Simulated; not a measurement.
# Scatterers in a linear Al chain, part 2 of 5

Aim: how strongly do single defects scatter electrons in this chain?

DFT LDA, plane waves, PAW; relaxation of a chain's period (the session's first sound run).

So far. Step 2 (Relaxation of atoms and period): The cell's length comes to 2.390 Å with no moment. Step 3 (The wire at its relaxed period): At the computed energy nearest the Fermi level there are 2 channels a spin, and the thermal average gives 2.00 G₀.

### Step 4. Relaxing the junction, 15 atoms, spin none, defect H placed at the side, bridge site

This step: DFT LDA, plane waves, PAW; relaxation of a junction in a chain, ends held.

System of this step: linear Al chain, H placed at the side, bridge site. The cell holds 15 atoms: 14 Al and 1 H. Its edges and angles: a = 7.500 Å, b = 7.500 Å, c = 33.454 Å, α = 90.0°, β = 90.0°, γ = 90.0°. Regions: held atoms, 7 atoms (7 Al); free atoms, 8 atoms (7 Al and 1 H). Vacuum lies along a and b. The structure's axis is c.

8 atoms at the defect are free to relax, while 7 stay where the perfect chain has them, so that the ends still repeat as a lead.

File input.yaml:

```yaml
crystal:
  lattice:
    - [7.5, 0.0, 0.0]
    - [0.0, 7.5, 0.0]
    - [0.0, 0.0, 33.4536714006]
  atoms:
    - { symbol: Al, position: [0.5, 0.5, 0.0] }
    - { symbol: Al, position: [0.5, 0.5, 0.071428571] }
    - { symbol: Al, position: [0.5, 0.5, 0.142857143] }
    - { symbol: Al, position: [0.5, 0.5, 0.214285714] }
    - { symbol: Al, position: [0.5, 0.5, 0.285714286] }
    - { symbol: Al, position: [0.5, 0.5, 0.357142857] }
    - { symbol: Al, position: [0.5, 0.5, 0.428571429] }
    - { symbol: Al, position: [0.5, 0.5, 0.5] }
    - { symbol: Al, position: [0.5, 0.5, 0.571428571] }
    - { symbol: Al, position: [0.5, 0.5, 0.642857143] }
    - { symbol: Al, position: [0.5, 0.5, 0.714285714] }
    - { symbol: Al, position: [0.5, 0.5, 0.785714286] }
    - { symbol: Al, position: [0.5, 0.5, 0.857142857] }
    - { symbol: Al, position: [0.5, 0.5, 0.928571429] }
    - { symbol: H, position: [0.5, 0.627020927, 0.533637564] }
kpoints:
  mp_grid: { grid: [1, 1, 2] }
scf:
  occupations: { method: fermi_dirac, width: 0.05 }
hamiltonian:
  xc: lda
relax:
  constraints: [{ sites: [0, 1, 2, 3, 11, 12, 13] }]
  f_tol: 0.03
  max_steps: 40
```

The run is started by

```bash
dft run input.yaml --threads 4 --pin off --max-ram 8192MiB --backend cpu --events-out ev --progress --plain --runs-dir out
```

Numbers of over 12 decimals in the logs are rounded to 6 here.

The log of the run:

```text
[...]
Crystal: 15 atoms, lattice volume = 1881.769 Å³
Basis set: ecut = 420 eV, 36823 PW (Γ)
Bands: 37, of which v1, the nominal top of the filled ones, is band 22 counted from 1 (21 counted from 0)
Symmetry: 2 space group operations
[...]
k-points: 2
[...]
SCF iter   1: F=—  HF=-7164.920258 eV  |F-HF|=—  |Δ(HF+E_count)|=         —  Δρ=2.71e-3  dr2=7.67e-1  ethr=1.77e-3  ⟨swp⟩=25.0  Hψ=537  notcnv=0
[...]
SCF iter   6: F=-7164.866739 eV  HF=-7164.866750 eV  |F-HF|=1.12e-5  |Δ(HF+E_count)|=   9.22e-6  Δρ=1.47e-5  dr2=1.61e-5  ethr=5.23e-8  ⟨swp⟩=4.0  Hψ=285  notcnv=0
SCF 1 converged in 6 iterations: F = -7164.866739 eV  dr2 = 1.61e-5
[...]
relax step   1: F+E_penalty+E_count = -7164.86673897 eV  Δ(F+E_penalty+E_count) = +0.000e0 eV  max|allowed force component| = 3.561e0 eV/Å  Δτ_max = 0.0000 Å  (6 SCF iters, dr2 threshold 2.25e-5 eV, accepted)
[...]
SCF iter   5: F=-7165.520789 eV  HF=-7165.520802 eV  |F-HF|=1.29e-5  |Δ(HF+E_count)|=   1.75e-6  Δρ=1.72e-5  dr2=2.04e-5  ethr=2.33e-7  ⟨swp⟩=3.0  Hψ=261  notcnv=0
SCF 2 converged in 5 iterations: F = -7165.520789 eV  dr2 = 2.04e-5
[...]
relax step   2: F+E_penalty+E_count = -7165.52078911 eV  Δ(F+E_penalty+E_count) = -6.541e-1 eV  max|allowed force component| = 1.736e0 eV/Å  Δτ_max = 0.1694 Å  (5 SCF iters, dr2 threshold 1.00e-4 eV, accepted)
[...]
SCF iter   5: F=-7165.770668 eV  HF=-7165.770681 eV  |F-HF|=1.33e-5  |Δ(HF+E_count)|=   6.90e-6  Δρ=1.28e-5  dr2=1.83e-5  ethr=2.33e-7  ⟨swp⟩=3.0  Hψ=265  notcnv=0
SCF 3 converged in 5 iterations: F = -7165.770668 eV  dr2 = 1.83e-5
[...]
relax step   3: F+E_penalty+E_count = -7165.77066816 eV  Δ(F+E_penalty+E_count) = -2.499e-1 eV  max|allowed force component| = 7.388e-1 eV/Å  Δτ_max = 0.1913 Å  (5 SCF iters, dr2 threshold 1.00e-4 eV, accepted)
[...]
relax step   4: F+E_penalty+E_count = -7165.89406008 eV  Δ(F+E_penalty+E_count) = -1.234e-1 eV  max|allowed force component| = 3.143e-1 eV/Å  Δτ_max = 0.2000 Å  (5 SCF iters, dr2 threshold 9.88e-5 eV, accepted)
[...]
relax step   5: F+E_penalty+E_count = -7166.02731170 eV  Δ(F+E_penalty+E_count) = -1.333e-1 eV  max|allowed force component| = 2.200e-1 eV/Å  Δτ_max = 0.1947 Å  (6 SCF iters, dr2 threshold 1.79e-5 eV, accepted)
[...]
relax step   6: F+E_penalty+E_count = -7166.07655666 eV  Δ(F+E_penalty+E_count) = -4.924e-2 eV  max|allowed force component| = 8.737e-2 eV/Å  Δτ_max = 0.1950 Å  (6 SCF iters, dr2 threshold 8.76e-6 eV, accepted)
[...]
relax step   7: F+E_penalty+E_count = -7166.08690294 eV  Δ(F+E_penalty+E_count) = -1.035e-2 eV  max|allowed force component| = 5.760e-2 eV/Å  Δτ_max = 0.1744 Å  (7 SCF iters, dr2 threshold 1.20e-6 eV, accepted)
SCF iter   1: F=—  HF=-7166.090881 eV  |F-HF|=—  |Δ(HF+E_count)|=         —  Δρ=5.57e-4  dr2=2.62e-2  ethr=5.81e-4  ⟨swp⟩=3.5  Hψ=190  notcnv=0  defer=2
[...]
SCF iter   7: F=-7166.088532 eV  HF=-7166.088532 eV  |F-HF|=3.07e-8  |Δ(HF+E_count)|=   2.02e-9  Δρ=8.23e-7  dr2=4.71e-8  ethr=2.33e-10  ⟨swp⟩=5.0  Hψ=240  notcnv=0
SCF 8 converged in 7 iterations: F = -7166.088532 eV  dr2 = 4.71e-8
relax step   8: F+E_penalty+E_count = -7166.08853194 eV  Δ(F+E_penalty+E_count) = -1.629e-3 eV  max|allowed force component| = 9.645e-3 eV/Å  Δτ_max = 0.0561 Å  (7 SCF iters, accepted)
SCF converged after 7 iterations
Free energy (F): -7166.088532 eV
[...]
Internal energy: -7165.933307 eV  (E = F + TS)
E sigma→0 (E₀):  -7166.010919 eV
Entropy (-TS):   -0.155225 eV (-10.348 meV/atom)
Fermi energy:    -2.613802 eV
[...]
--- Forces (eV/Å), atoms counted from 1 ---
  atom   1  Al     0.00000000    -0.00057421    -0.00447775
  atom   2  Al     0.00000000    -0.08467815     0.02238013
  atom   3  Al     0.00000000     0.14782862    -0.15021130
  atom   4  Al     0.00000000    -0.09602233     0.59340575
  atom   5  Al     0.00000000     0.00366436    -0.00837017
  atom   6  Al     0.00000000    -0.00201178     0.00710608
  atom   7  Al     0.00000000    -0.00050921    -0.00964469
  atom   8  Al     0.00000000    -0.00026614     0.00590210
  atom   9  Al     0.00000000    -0.00482635    -0.00707672
  atom  10  Al     0.00000000    -0.00393565    -0.00075117
  atom  11  Al     0.00000000     0.00530752     0.00939974
  atom  12  Al     0.00000000     0.13021616    -0.73684080
  atom  13  Al     0.00000000    -0.19231463     0.25192382
  atom  14  Al     0.00000000     0.10185160     0.02542107
  atom  15  H      0.00000000    -0.00376383     0.00184412
  max |Σ_I F_I| component: 3.40e-5 eV/Å
--- Relaxed structure (8 steps of the walk, 8 accepted, 0 SCFs on fresh bases) ---
  F+E_penalty+E_count = -7166.08853194 eV   max|allowed force component| = 9.645e-3 eV/Å
  atoms:
    - { symbol: Al, position: [0.5, 0.5, 0.0] }
    - { symbol: Al, position: [0.5, 0.5, 0.071428571] }
    - { symbol: Al, position: [0.5, 0.5, 0.142857143] }
    - { symbol: Al, position: [0.5, 0.5, 0.214285714] }
    - { symbol: Al, position: [0.5, 0.570055, 0.287646] }
    - { symbol: Al, position: [0.5, 0.445863, 0.357569] }
    - { symbol: Al, position: [0.5, 0.559245, 0.428998] }
    - { symbol: Al, position: [0.5, 0.442068, 0.500652] }
    - { symbol: Al, position: [0.5, 0.432524, 0.572980] }
    - { symbol: Al, position: [0.5, 0.529375, 0.646264] }
    - { symbol: Al, position: [0.5, 0.390528, 0.714835] }
    - { symbol: Al, position: [0.5, 0.5, 0.785714286] }
    - { symbol: Al, position: [0.5, 0.5, 0.857142857] }
    - { symbol: Al, position: [0.5, 0.5, 0.928571429] }
    - { symbol: H, position: [0.5, 0.617822, 0.537784] }
```

Wall time 18 s (4 threads of Intel Xeon Platinum 8488C (Sapphire Rapids), shared host); peak memory 1.3 GiB; 62 s of CPU time.

Step by step:

| step | energy less that of the first step (eV) | largest force component (eV/Å) |
| --- | --- | --- |
| 1 | 0.0000 | 3.5614 |
| 2 | -0.6541 | 1.7365 |
| 3 | -0.9039 | 0.7388 |
| 4 | -1.0273 | 0.3143 |
| 5 | -1.1606 | 0.2200 |
| 6 | -1.2098 | 0.0874 |
| 7 | -1.2202 | 0.0576 |
| 8 | -1.2218 | 0.0096 |

The run keeps the 2 symmetry operations that it works with, so distortions that break them were not tested.

The atoms that moved most (Å):

| atom | dx | dy | dz | length |
| --- | --- | --- | --- | --- |
| Al11 | 0.000 | -0.821 | 0.018 | 0.821 |
| Al5 | 0.000 | 0.525 | 0.065 | 0.529 |
| Al9 | 0.000 | -0.506 | 0.052 | 0.509 |
| Al7 | 0.000 | 0.444 | 0.014 | 0.445 |
| Al8 | 0.000 | -0.434 | 0.022 | 0.435 |
| Al6 | 0.000 | -0.406 | 0.014 | 0.406 |
| Al10 | 0.000 | 0.220 | 0.114 | 0.248 |
| H15 | 0.000 | -0.069 | 0.139 | 0.155 |

The relaxed structure:

```cif
data_structure
_symmetry_space_group_name_H-M 'P 1'
_symmetry_Int_Tables_number 1
_cell_length_a 7.5000
_cell_length_b 7.5000
_cell_length_c 33.4537
_cell_angle_alpha 90.000
_cell_angle_beta 90.000
_cell_angle_gamma 90.000
_cell_volume 1881.77
loop_
_atom_site_label
_atom_site_type_symbol
_atom_site_fract_x
_atom_site_fract_y
_atom_site_fract_z
_atom_site_occupancy
Al1 Al 0.50000 0.50000 0.00000 1
Al2 Al 0.50000 0.50000 0.07143 1
Al3 Al 0.50000 0.50000 0.14286 1
Al4 Al 0.50000 0.50000 0.21429 1
Al5 Al 0.50000 0.57006 0.28765 1
Al6 Al 0.50000 0.44586 0.35757 1
Al7 Al 0.50000 0.55925 0.42900 1
Al8 Al 0.50000 0.44207 0.50065 1
Al9 Al 0.50000 0.43252 0.57298 1
Al10 Al 0.50000 0.52937 0.64626 1
Al11 Al 0.50000 0.39053 0.71484 1
Al12 Al 0.50000 0.50000 0.78571 1
Al13 Al 0.50000 0.50000 0.85714 1
Al14 Al 0.50000 0.50000 0.92857 1
H15 H 0.50000 0.61782 0.53778 1
```

This step gave:

| Quantity | Value |
| --- | --- |
| energy at zero smearing | -7166.0109 eV |

The largest force component on a free atom ends at 0.010 eV/Å, under the limit of 0.03. H ends nearest to Al at 1.81 Å and Al at 1.82 Å. 3 atoms of the wire itself, hydrogen apart, moved by over 0.45 Å, up to 0.82 Å.

### Step 5. Transmission, 15 atoms, spin none, defect H placed at the side, bridge site

This step: DFT LDA, plane waves, PAW; transmission of a junction in a chain.

The cell is now read as a scatterer between two semi-infinite leads, named by two sites one period apart. The scattering states in its self-consistent potential are matched to the leads' states at each energy. One point across is taken, as for a wire in vacuum.

File input.yaml:

```yaml
crystal:
  lattice:
    - [7.5, 0.0, 0.0]
    - [0.0, 7.5, 0.0]
    - [0.0, 0.0, 33.4536714006]
  atoms:
    - { symbol: Al, position: [0.5, 0.5, 0.0] }
    - { symbol: Al, position: [0.5, 0.5, 0.071428571] }
    - { symbol: Al, position: [0.5, 0.5, 0.142857143] }
    - { symbol: Al, position: [0.5, 0.5, 0.214285714] }
    - { symbol: Al, position: [0.5, 0.5700553746, 0.2876457047] }
    - { symbol: Al, position: [0.5, 0.4458632122, 0.3575691948] }
    - { symbol: Al, position: [0.5, 0.5592451303, 0.4289980939] }
    - { symbol: Al, position: [0.5, 0.4420680913, 0.5006517145] }
    - { symbol: Al, position: [0.5, 0.4325242935, 0.5729796138] }
    - { symbol: Al, position: [0.5, 0.5293746493, 0.646263552] }
    - { symbol: Al, position: [0.5, 0.3905275815, 0.7148351314] }
    - { symbol: Al, position: [0.5, 0.5, 0.785714286] }
    - { symbol: Al, position: [0.5, 0.5, 0.857142857] }
    - { symbol: Al, position: [0.5, 0.5, 0.928571429] }
    - { symbol: H, position: [0.5, 0.6178220086, 0.5377838022] }
kpoints:
  mp_grid: { grid: [1, 1, 4] }
scf:
  occupations: { method: fermi_dirac, width: 0.05 }
hamiltonian:
  xc: lda
output:
  transmission:
    e_range: [-2, 2]
    de: 0.035
    kmesh: [1, 1]
    reduced_basis: true
    leads: [[13, 0]]
  dos: { projected: true, e_range: [-4, 3] }
  write_potential: true
  write_density: true
  volumetric_format: npy
```

The log of the run:

```text
[...]
Crystal: 15 atoms, lattice volume = 1881.769 Å³
Basis set: ecut = 420 eV, 36823 PW (Γ)
Bands: 37, of which v1, the nominal top of the filled ones, is band 22 counted from 1 (21 counted from 0)
Symmetry: 2 space group operations
[...]
k-points: 3 of 4 (time reversal used)
[...]
SCF iter   1: F=—  HF=-7166.128383 eV  |F-HF|=—  |Δ(HF+E_count)|=         —  Δρ=2.28e-3  dr2=3.73e-1  ethr=1.77e-3  ⟨swp⟩=18.3  Hψ=746  notcnv=0
[...]
SCF iter   9: F=-7166.085845 eV  HF=-7166.085845 eV  |F-HF|=2.54e-8  |Δ(HF+E_count)|=   1.33e-8  Δρ=6.28e-7  dr2=3.45e-8  ethr=2.33e-10  ⟨swp⟩=14.3  Hψ=296  notcnv=0
SCF 1 converged in 9 iterations: F = -7166.085845 eV  dr2 = 3.45e-8
[...]
transmission: 42 of 252 steps passed
transmission: 84 of 252 steps passed
[...]
transmission: 252 of 252 steps passed
WARN: The output density's exchange-correlation potential varies sharply where the density is thin. Do not read a vacuum level from v_tot or v_xc, or from such a field of the output density. On a cell that repeats whose density bears no net charge and no dipole along the vacuum's axis use v_es (v_loc + v_h of the components); under efield.dipole_correction with no amplitude use v_es + v_field, which holds any externa [...]
SCF converged after 9 iterations
Free energy (F): -7166.085845 eV
[...]
Internal energy: -7165.926503 eV  (E = F + TS)
E sigma→0 (E₀):  -7166.006174 eV
Entropy (-TS):   -0.159342 eV (-10.623 meV/atom)
Fermi energy:    -2.610205 eV
[...]
--- Band table (eV) ---
  k-point 0: bands = [... 18 lower, -2.7903, -2.7868, -2.7537, -2.6673, -2.4280, -2.4151, -2.1897, -2.0471, ... 11 higher]
  k-point 1: bands = [... 18 lower, -2.8362, -2.8197, -2.7224, -2.5908, -2.5358, -2.2914, -2.2857, -1.9855, ... 11 higher]
  k-point 2: bands = [... 18 lower, -2.8837, -2.8558, -2.6555, -2.6185, -2.5131, -2.3756, -2.1546, -2.1372, ... 11 higher]
--- Transmission ---
  basis      : 497 plane waves across, 42 finite elements along
  points     : 1, standing for a mesh of 1 x 1
[...]
crystal 0  : Al1, at the sites [13, 0], period 2.3895 Å, over 16.73 Å; its Hamiltonian steps by up to 28.7 meV: too much for a lead, lay more layers or, if its atoms are ordered, name the step of that order
[...]
filled         : 7.3 meV under the level at which it is neutral
    channels       : 2.000000e0 a spin
[...]
junction   : crystal 0 to crystal 0, 0.50 to 31.56 Å
    transmission   : 1.515945e0 a spin
    error estimate : 9.201020e-4 a spin from the reduction of the transverse basis, at the most 1.671234e-3 at -0.145000 eV
    conductance    : 2.1009e14 S/m² at 300 K (2.1019e14 on every other energy)
    error estimate : 0.0 % from the energy spacing and 0.0 % from band edges of the leads and from resonances (wavevectors taken as independent; lower de), 0.0 % from the reduction of the transverse basis, 1.3 % from the steps of its leads' Hamiltonians or their offsets (lay more layers), 0.1 % from the distance to neutral
    resistance     : 1.1299e-3 Ω µm² beyond half of each lead's own
```

It took 22 s on 4 threads; peak memory 1.4 GiB; 75 s of CPU time.

This step gave:

```yaml
energy_at_zero_smearing: -7166.0062 eV
transmission_at_the_energy_nearest_the_fermi_level_one_spin: 1.516
step_of_the_lead_s_hamiltonian: 28.7 meV
conductance_of_the_junction: 1.525 G₀
```

The transmission, one spin by energy, zero at the Fermi level:

energy (eV), transmission, one spin and a bar:
```
   -2.000       0.29 ####
   -1.895       0.17 ##
   -1.790       0.01 
   -1.685       0.54 #######
   -1.615       0.70 #########
   -1.580       0.71 #########
   -1.510       0.67 #########
   -1.405       0.51 #######
   -1.300       0.29 ####
   -1.195       0.00 
   -1.090       0.00 
   -0.985       0.00 
   -0.915       0.00 
   -0.810       0.00 
   -0.705       0.00 
   -0.600       0.00 
   -0.495       0.00 
   -0.390       0.00 
   -0.285       0.99 #############
   -0.215       1.56 #####################
   -0.180       1.70 ######################
   -0.110       1.57 #####################
   -0.005       1.52 ####################
    0.100       1.56 ####################
    0.205       1.59 #####################
    0.310       1.60 #####################
    0.415       1.61 #####################
    0.485       1.62 #####################
    0.590       1.62 #####################
    0.695       1.59 #####################
    0.800       1.54 ####################
    0.905       1.53 ####################
    1.010       1.60 #####################
    1.115       1.71 ######################
    1.185       1.82 ########################
    1.290       2.00 ##########################
    1.395       2.15 ############################
    1.500       2.23 #############################
    1.605       2.27 ##############################
    1.710       2.28 ##############################
    1.745       2.29 ##############################
    1.815       2.28 ##############################
    1.885       2.26 ##############################
```

Table of open channels of the lead, one spin by energy, zero at the Fermi level:

| energy (eV) | open channels of the lead, one spin |
| --- | --- |
| -2.00 | 1 |
| -1.90 | 1 |
| -1.79 | 1 |
| -1.69 | 1 |
| -1.58 | 1 |
| -1.48 | 1 |
| -1.37 | 1 |
| -1.23 | 1 |
| -1.12 | 0 |
| -1.02 | 0 |
| -0.92 | 0 |
| -0.81 | 0 |
| -0.70 | 0 |
| -0.60 | 0 |
| -0.49 | 0 |
| -0.39 | 0 |
| -0.28 | 2 |
| -0.18 | 2 |
| -0.07 | 2 |
| -0.01 | 2 |
| 0.07 | 2 |
| 0.17 | 2 |
| 0.28 | 2 |
| 0.38 | 2 |
| 0.48 | 2 |
| 0.59 | 2 |
| 0.69 | 2 |
| 0.80 | 2 |
| 0.91 | 3 |
| 1.01 | 3 |
| 1.11 | 3 |
| 1.22 | 3 |
| 1.36 | 3 |
| 1.47 | 3 |
| 1.57 | 3 |
| 1.68 | 3 |
| 1.78 | 3 |
| 1.89 | 3 |
| 1.99 | 3 |

Projected DOS an atom over height of the atomic layer and energy from the Fermi level. Layers: Al Al Al Al Al Al Al Al H Al Al Al Al Al Al (hydrogen named only where alone); broadened by a Gaussian of 0.15 eV, since few k-points sample the long cell.

Ten even steps from '_' (0.00 states/eV) to '@' (2.04 states/eV), each cell a mean:
```
--++--========--__--++======++
==++========++::__--++======++
----==--==--==::__::==--==--==
==--==--++--++--__::==--==--==
++==--++++==++--__--==--++++--
++++**##++++++==__==++++++##++
%%@@@@@@####****__**##%%%%@@@@
%%%%########++--__--**####%%%%
......::----::______::::::....
________........__......______
______......::::__::......____
________......::__......______
..............==::==..........
______........==::==..........
....________....__......______
::::..__........__........__..
______________________________
____............____..____....
__..............____..........
....__........______........__
................__............
______________________________
```
Columns: height of the atomic layer (Å) from 0 to 31.1 (not evenly spaced); rows upwards: energy from the Fermi level (eV) from -3.98 to 1.47.

By hand: the program gives 2.1009 × 10^14 S/m² over the cell's cross-section of 56.25 Å² = 5.625 × 10^-19 m², so one cell conducts 1.182 × 10^-4 S. Divided by G0 = 2e²/h = 7.748 × 10^-5 S this is 1.53 G0, a resistance of 8.46 kΩ.

The conductance is 1.53 G₀, with 2 channels a spin open in the lead. The lead's Hamiltonian steps by 28.7 meV, which the program calls too much for a lead.

(Part 2 of 5 ends here.)

[Logs are printed without paths, hosts, clocks, repeated set-up lines and the standing remarks that a program may print on its own settings, such as how far it seeks lower states.]

[Hosts, paths, dates, database ids (printed as entryN), source tags and the programs' standing remarks are cut or masked in the printed files.]
